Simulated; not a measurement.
# Thickness series of a Hf/SiC/Hf junction, part 2 of 7

Aim: the conductance of Hf/SiC/Hf junctions as the barrier thickens. Both electrodes are Hf hcp(0001); the barrier is SiC zinc blende(111) (whole bilayers). In the first transport cell, after relaxation, the nearest pair of electrode and barrier is Hf–C at 2.18 Å, along the normal, at the lower face and Hf–Si at 2.86 Å, along the normal, at the upper one. All share a net of side 3.2 Å, which strains the lower electrode by +0.0 % and the barrier by +3.3 %, against typed lattice constants near PBE's. The first steps treat the bulk electrodes alone.

PBE DFT, plane waves, PAW files (the session's first sound run).

So far: Starting point; The strained electrode.

### Step 3. Relaxing the interfaces

System of this step: Hf/SiC/Hf. The cell holds 14 atoms: 8 Hf, 3 C and 3 Si. Its edges and angles: a = 3.200 Å, b = 3.200 Å, c = 42.177 Å, α = 90.0°, β = 90.0°, γ = 120.0°. Vacuum lies along c.

Tunnelling depends exponentially on distance, so the interfaces are relaxed first. A short slab in vacuum serves: only the barrier and the layers next to it are taken over, and later cells can add or drop layers in the barrier's middle. The dipole correction removes the field that unlike faces would set up across the vacuum.

The input, input.yaml:

```yaml
crystal:
  lattice:
    - [3.2, 0.0, 0.0]
    - [-1.6, 2.7712812921, 0.0]
    - [0.0, 0.0, 42.177494967]
  atoms:
    - { symbol: Hf, position: [0.0, 0.0, 0.1896746122] }
    - { symbol: Hf, position: [0.33333333, 0.66666667, 0.2495406616] }
    - { symbol: Hf, position: [0.0, 0.0, 0.3094067111] }
    - { symbol: Hf, position: [0.33333333, 0.66666667, 0.3692727606] }
    - { symbol: C, position: [0.33333333, 0.66666667, 0.4299686365] }
    - { symbol: Si, position: [0.66666667, 0.33333333, 0.4446091323] }
    - { symbol: C, position: [0.66666667, 0.33333333, 0.4885306199] }
    - { symbol: Si, position: [0.0, 0.0, 0.5031711158] }
    - { symbol: C, position: [0.0, 0.0, 0.5470926034] }
    - { symbol: Si, position: [0.33333333, 0.66666667, 0.5617330993] }
    - { symbol: Hf, position: [0.33333333, 0.66666667, 0.6307272394] }
    - { symbol: Hf, position: [0.0, 0.0, 0.6905932889] }
    - { symbol: Hf, position: [0.33333333, 0.66666667, 0.7504593384] }
    - { symbol: Hf, position: [0.0, 0.0, 0.8103253878] }
kpoints:
  mp_grid: { grid: [8, 8, 1] }
scf:
  occupations: { method: fermi_dirac, width: 0.1 }
  max_iter: 150
hamiltonian:
  xc: pbe
efield:
  axis: 3
  dipole_correction: true
relax:
  f_tol: 0.04
  max_steps: 60
output:
  forces: true
```

On the command line:

```bash
$ dft run input.yaml --threads 4 --pin off --max-ram 12288MiB --backend cpu --events-out ev --progress --plain --runs-dir out
```

Numbers of over 12 decimals in the logs are rounded to 6 here.

The log of the run:

```text
[...]
Crystal: 14 atoms, lattice volume = 374.034 Å³
Basis set: ecut = 420 eV, 7401 PW (Γ), exchange–correlation on 48×48×576 points (8 copies of the dense FFT grid, shifted against one another)
Bands: 140, of which v1, the nominal top of the filled ones, is band 116 counted from 1 (115 counted from 0)
Symmetry: 6 space group operations
[...]
k-points: 10 of 64 (time reversal used)
[...]
SCF iter   1: F=—  HF=-128428.014093 eV  |F-HF|=—  |Δ(HF+E_count)|=         —  Δρ=9.52e-3  dr2=1.96e1  ethr=1.77e-3  p=-0.000 e·Å  D=-1.32e-4 V/Å  ΔV_dip=0.01 eV  dr2_dipole=5.86e-1  V_vac-E_F(+/−)=4.38/4.37 eV  ⟨swp⟩=6.7  Hψ=5205  notcnv=0  defer=14
efield: sawtooth ramp at fractional position 0.9500 (placed from the atoms, in the widest stretch of the axis that holds none; the zero of the levels goes with the place), width 0.1000; the density the first Hamiltonian is built on has a dipole p = -0.000 e·Å; the dipole correction subtracts the counter field D = -1.32e-4 V/Å, which shifts the + side's vacuum level by +0.01 eV against the − side's; the planar-averaged density in the ramp window peaks in size at 8.7e-5 e/Å³
[...]
SCF iter   2: F=—  HF=-128427.773416 eV  |F-HF|=—  |Δ(HF+E_count)|=   2.41e-1  Δρ=2.93e-3  dr2=1.49e-1  ethr=1.77e-3  p=-0.000 e·Å  D=-1.22e-4 V/Å  ΔV_dip=0.01 eV  dr2_dipole=4.52e-3  V_vac-E_F(+/−)=4.33/4.32 eV  ⟨swp⟩=2.4  Hψ=1767  notcnv=0  defer=28
[...]
SCF iter   7: F=-128427.767847 eV  HF=-128427.767845 eV  |F-HF|=2.46e-6  |Δ(HF+E_count)|=   2.56e-6  Δρ=2.30e-5  dr2=2.88e-6  ethr=1.72e-8  p=-0.000 e·Å  D=-9.29e-5 V/Å  ΔV_dip=0.00 eV  dr2_dipole=6.37e-8  V_vac-E_F(+/−)=4.34/4.34 eV  ⟨swp⟩=5.6  Hψ=6000  notcnv=0
WARN: efield: at this solve's end the planar-averaged density reaches 3.28e-5 e/Å³ inside the ramp window [0.9263, 0.0737] (bound 1e-5 e/Å³); the window's nearer edge stands 4.89 Å from this solve's nearest atom along the axis. Its work functions, free energy, forces, stress, dipole, levels and responses can be off, and this figure does not tell by how much. A short vacuum, a low `basis.ecutwfc` or `basis.ecutrho_ratio` and negative occupations (`scf.occupations.method`) can put density there. See the manual's quickstart, § The vacuum guard
SCF 1 converged in 7 iterations: F = -128427.767847 eV  dr2 = 2.88e-6
[...]
relax step   1: F+E_penalty+E_count = -128427.76784721 eV  Δ(F+E_penalty+E_count) = +0.000e0 eV  max|allowed force component| = 2.222e0 eV/Å  Δτ_max = 0.0000 Å  (7 SCF iters, dr2 threshold 4.00e-5 eV, accepted)
[...]
SCF iter   1: F=—  HF=-128428.496574 eV  |F-HF|=—  |Δ(HF+E_count)|=         —  Δρ=1.04e-2  dr2=2.56e0  ethr=1.19e-3  p=-0.000 e·Å  D=-9.29e-5 V/Å  ΔV_dip=0.00 eV  dr2_dipole=3.64e-1  V_vac-E_F(+/−)=4.33/4.33 eV  ⟨swp⟩=1.0  Hψ=4358  notcnv=0  defer=23
efield: sawtooth ramp at fractional position 0.9500 (handed on by an earlier solve), width 0.1000; the density the first Hamiltonian is built on has a dipole p = -0.000 e·Å; the dipole correction subtracts the counter field D = -9.29e-5 V/Å, which shifts the + side's vacuum level by +0.00 eV against the − side's; the planar-averaged density in the ramp window peaks in size at 2.9e-5 e/Å³
[...]
SCF iter   2: F=—  HF=-128428.347428 eV  |F-HF|=—  |Δ(HF+E_count)|=   1.49e-1  Δρ=4.59e-3  dr2=3.08e-1  ethr=1.10e-3  p=-0.001 e·Å  D=-2.82e-4 V/Å  ΔV_dip=0.01 eV  dr2_dipole=2.68e-3  V_vac-E_F(+/−)=4.30/4.29 eV  ⟨swp⟩=2.9  Hψ=2070  notcnv=0  defer=24
[...]
SCF iter   7: F=-128428.311466 eV  HF=-128428.311476 eV  |F-HF|=1.05e-5  |Δ(HF+E_count)|=   6.54e-7  Δρ=3.20e-5  dr2=1.14e-5  ethr=4.31e-8  p=-0.001 e·Å  D=-3.81e-4 V/Å  ΔV_dip=0.02 eV  dr2_dipole=4.37e-6  V_vac-E_F(+/−)=4.33/4.31 eV  ⟨swp⟩=4.1  Hψ=5520  notcnv=0
[...]
SCF 2 converged in 7 iterations: F = -128428.311466 eV  dr2 = 1.14e-5
[...]
relax step   2: F+E_penalty+E_count = -128428.31146593 eV  Δ(F+E_penalty+E_count) = -5.436e-1 eV  max|allowed force component| = 8.164e-1 eV/Å  Δτ_max = 0.1986 Å  (7 SCF iters, dr2 threshold 1.00e-4 eV, accepted)
[...]
SCF iter   7: F=-128428.373007 eV  HF=-128428.373016 eV  |F-HF|=9.07e-6  |Δ(HF+E_count)|=   1.44e-5  Δρ=3.89e-5  dr2=1.84e-5  ethr=1.80e-8  p=-0.001 e·Å  D=-4.79e-4 V/Å  ΔV_dip=0.02 eV  dr2_dipole=5.27e-7  V_vac-E_F(+/−)=4.32/4.30 eV  ⟨swp⟩=4.2  Hψ=6678  notcnv=0
[...]
SCF 3 converged in 7 iterations: F = -128428.373007 eV  dr2 = 1.84e-5
relax step   3: F+E_penalty+E_count = -128428.37300701 eV  Δ(F+E_penalty+E_count) = -6.154e-2 eV  max|allowed force component| = 1.218e0 eV/Å  Δτ_max = 0.1957 Å  (7 SCF iters, dr2 threshold 4.17e-5 eV, accepted)
[...]
relax step   4: F+E_penalty+E_count = -128428.42732275 eV  Δ(F+E_penalty+E_count) = -5.432e-2 eV  max|allowed force component| = 1.222e-1 eV/Å  Δτ_max = 0.0471 Å  (6 SCF iters, dr2 threshold 1.00e-4 eV, accepted)
SCF iter   1: F=—  HF=-128428.430237 eV  |F-HF|=—  |Δ(HF+E_count)|=         —  Δρ=1.23e-3  dr2=1.49e-1  ethr=7.04e-4  p=-0.001 e·Å  D=-3.31e-4 V/Å  ΔV_dip=0.01 eV  dr2_dipole=2.61e-3  V_vac-E_F(+/−)=4.32/4.30 eV  ⟨swp⟩=2.6  Hψ=1915  notcnv=0  defer=26
[...]
SCF iter   8: F=-128428.428602 eV  HF=-128428.428602 eV  |F-HF|=5.63e-8  |Δ(HF+E_count)|=   6.74e-8  Δρ=1.75e-6  dr2=7.44e-8  ethr=4.31e-11  p=-0.001 e·Å  D=-3.60e-4 V/Å  ΔV_dip=0.02 eV  dr2_dipole=7.30e-9  V_vac-E_F(+/−)=4.32/4.31 eV  ⟨swp⟩=5.4  Hψ=5540  notcnv=0
[...]
SCF 5 converged in 8 iterations: F = -128428.428602 eV  dr2 = 7.44e-8
relax step   5: F+E_penalty+E_count = -128428.42860242 eV  Δ(F+E_penalty+E_count) = -1.280e-3 eV  max|allowed force component| = 1.439e-2 eV/Å  Δτ_max = 0.0254 Å  (8 SCF iters, accepted)
SCF converged after 8 iterations
Free energy (F): -128428.428602 eV
[...]
Internal energy: -128428.055166 eV  (E = F + TS)
E sigma→0 (E₀):  -128428.241884 eV
Entropy (-TS):   -0.373437 eV (-26.674 meV/atom)
Fermi energy:    9.793958 eV
Dipole field:    D = -0.000444 V/Å  (p = -0.000918 e·Å, saw-weighted, corrected)
Work function:   Φ+ = 4.3258 eV   Φ− = 4.3072 eV
Levels:          The Fermi level and band energies are counted from a zero that moves with the ramp; work functions are not
Vacuum region:   at the solve's end the planar-averaged density reaches 2.16e-5 e/Å³ inside the ramp window [0.9263, 0.0737] (bound 1e-5 e/Å³)
[...]
--- Forces (eV/Å), atoms counted from 1 ---
  atom   1  Hf    -0.00000000    -0.00000000     0.00502447
  atom   2  Hf    -0.00000000     0.00000000     0.00414383
  atom   3  Hf     0.00000000    -0.00000000    -0.01185793
  atom   4  Hf     0.00000000     0.00000000    -0.00776674
  atom   5  C      0.00000000    -0.00000000    -0.00725786
  atom   6  Si     0.00000000     0.00000000    -0.00025698
  atom   7  C      0.00000000    -0.00000000     0.00197218
  atom   8  Si     0.00000000     0.00000000     0.00051271
  atom   9  C      0.00000000    -0.00000000     0.01439054
  atom  10  Si     0.00000000     0.00000000    -0.00096750
  atom  11  Hf     0.00000000     0.00000000     0.00170182
  atom  12  Hf     0.00000000    -0.00000000    -0.00336967
  atom  13  Hf     0.00000000     0.00000000     0.00522790
  atom  14  Hf    -0.00000000    -0.00000000    -0.00152149
  max |Σ_I F_I| component: 2.47e-5 eV/Å
--- Relaxed structure (5 steps of the walk, 5 accepted, 0 SCFs on fresh bases) ---
  F+E_penalty+E_count = -128428.42860242 eV   max|allowed force component| = 1.439e-2 eV/Å
  atoms:
    - { symbol: Hf, position: [-4.638547611506613e-17, 4.531522560041208e-17, 0.196640] }
    - { symbol: Hf, position: [0.333333, 0.666667, 0.253434] }
    - { symbol: Hf, position: [-4.8871203274431886e-17, 4.531522560041208e-17, 0.314901] }
    - { symbol: Hf, position: [0.333333, 0.666667, 0.375940] }
    - { symbol: C, position: [0.333333, 0.666667, 0.427562] }
    - { symbol: Si, position: [0.666667, 0.333333, 0.441010] }
    - { symbol: C, position: [0.666667, 0.333333, 0.486448] }
    - { symbol: Si, position: [-6.220721668077967e-17, 4.531522560041208e-17, 0.500773] }
    - { symbol: C, position: [-6.017422061713988e-17, 4.531522560041208e-17, 0.545897] }
    - { symbol: Si, position: [0.333333, 0.666667, 0.560810] }
    - { symbol: Hf, position: [0.333333, 0.666667, 0.628727] }
    - { symbol: Hf, position: [-6.348390158705358e-17, 4.531522560041208e-17, 0.687439] }
    - { symbol: Hf, position: [0.333333, 0.666667, 0.749450] }
    - { symbol: Hf, position: [-6.533824498992734e-17, 4.531522560041208e-17, 0.806074] }
```

It took 67 s on 4 threads of Arm Neoverse V1, shared host; peak memory 1.4 GiB.

Relaxation path:

```csv
step,energy less that of the first step (eV),largest force component (eV/Å)
1,0.0000,2.2215
2,-0.5436,0.8164
3,-0.6052,1.2177
4,-0.6595,0.1222
5,-0.6608,0.0144
```

Forces are held to the 6 operations that the run works with; a distortion that breaks them can't arise in this run.

The atoms that moved most (Å):

```csv
atom,dx,dy,dz,length
Hf1,0.000,0.000,0.294,0.294
Hf4,0.000,0.000,0.281,0.281
Hf3,0.000,0.000,0.232,0.232
Hf14,0.000,0.000,-0.179,0.179
Hf2,0.000,0.000,0.164,0.164
Si6,0.000,0.000,-0.152,0.152
Hf12,0.000,0.000,-0.133,0.133
C5,0.000,0.000,-0.102,0.102
```

Final coordinates:

```cif
data_structure
_symmetry_space_group_name_H-M 'P 1'
_symmetry_Int_Tables_number 1
_cell_length_a 3.2000
_cell_length_b 3.2000
_cell_length_c 42.1775
_cell_angle_alpha 90.000
_cell_angle_beta 90.000
_cell_angle_gamma 120.000
_cell_volume 374.03
loop_
_atom_site_label
_atom_site_type_symbol
_atom_site_fract_x
_atom_site_fract_y
_atom_site_fract_z
_atom_site_occupancy
Hf1 Hf 0.00000 0.00000 0.19664 1
Hf2 Hf 0.33333 0.66667 0.25343 1
Hf3 Hf 0.00000 0.00000 0.31490 1
Hf4 Hf 0.33333 0.66667 0.37594 1
C5 C 0.33333 0.66667 0.42756 1
Si6 Si 0.66667 0.33333 0.44101 1
C7 C 0.66667 0.33333 0.48645 1
Si8 Si 0.00000 0.00000 0.50077 1
C9 C 0.00000 0.00000 0.54590 1
Si10 Si 0.33333 0.66667 0.56081 1
Hf11 Hf 0.33333 0.66667 0.62873 1
Hf12 Hf 0.00000 0.00000 0.68744 1
Hf13 Hf 0.33333 0.66667 0.74945 1
Hf14 Hf 0.00000 0.00000 0.80607 1
```

This step gave:

```yaml
free_energy: -128428.4286 eV
fermi_energy: 9.794 eV
```

The largest force component on a free atom ends at 0.014 eV/Å. At one or more of this run's solves the program warned of density in the dipole ramp over its bound, where dipole, forces and levels can be off.

(Part 2 of 7 ends here.)

[Logs are printed without paths, hosts, clocks, repeated set-up lines and the standing remarks that a program may print on its own settings, such as how far it seeks lower states.]

[Hosts, paths, dates, database ids (printed as entryN), source tags and the programs' standing remarks are cut or masked in the printed files.]
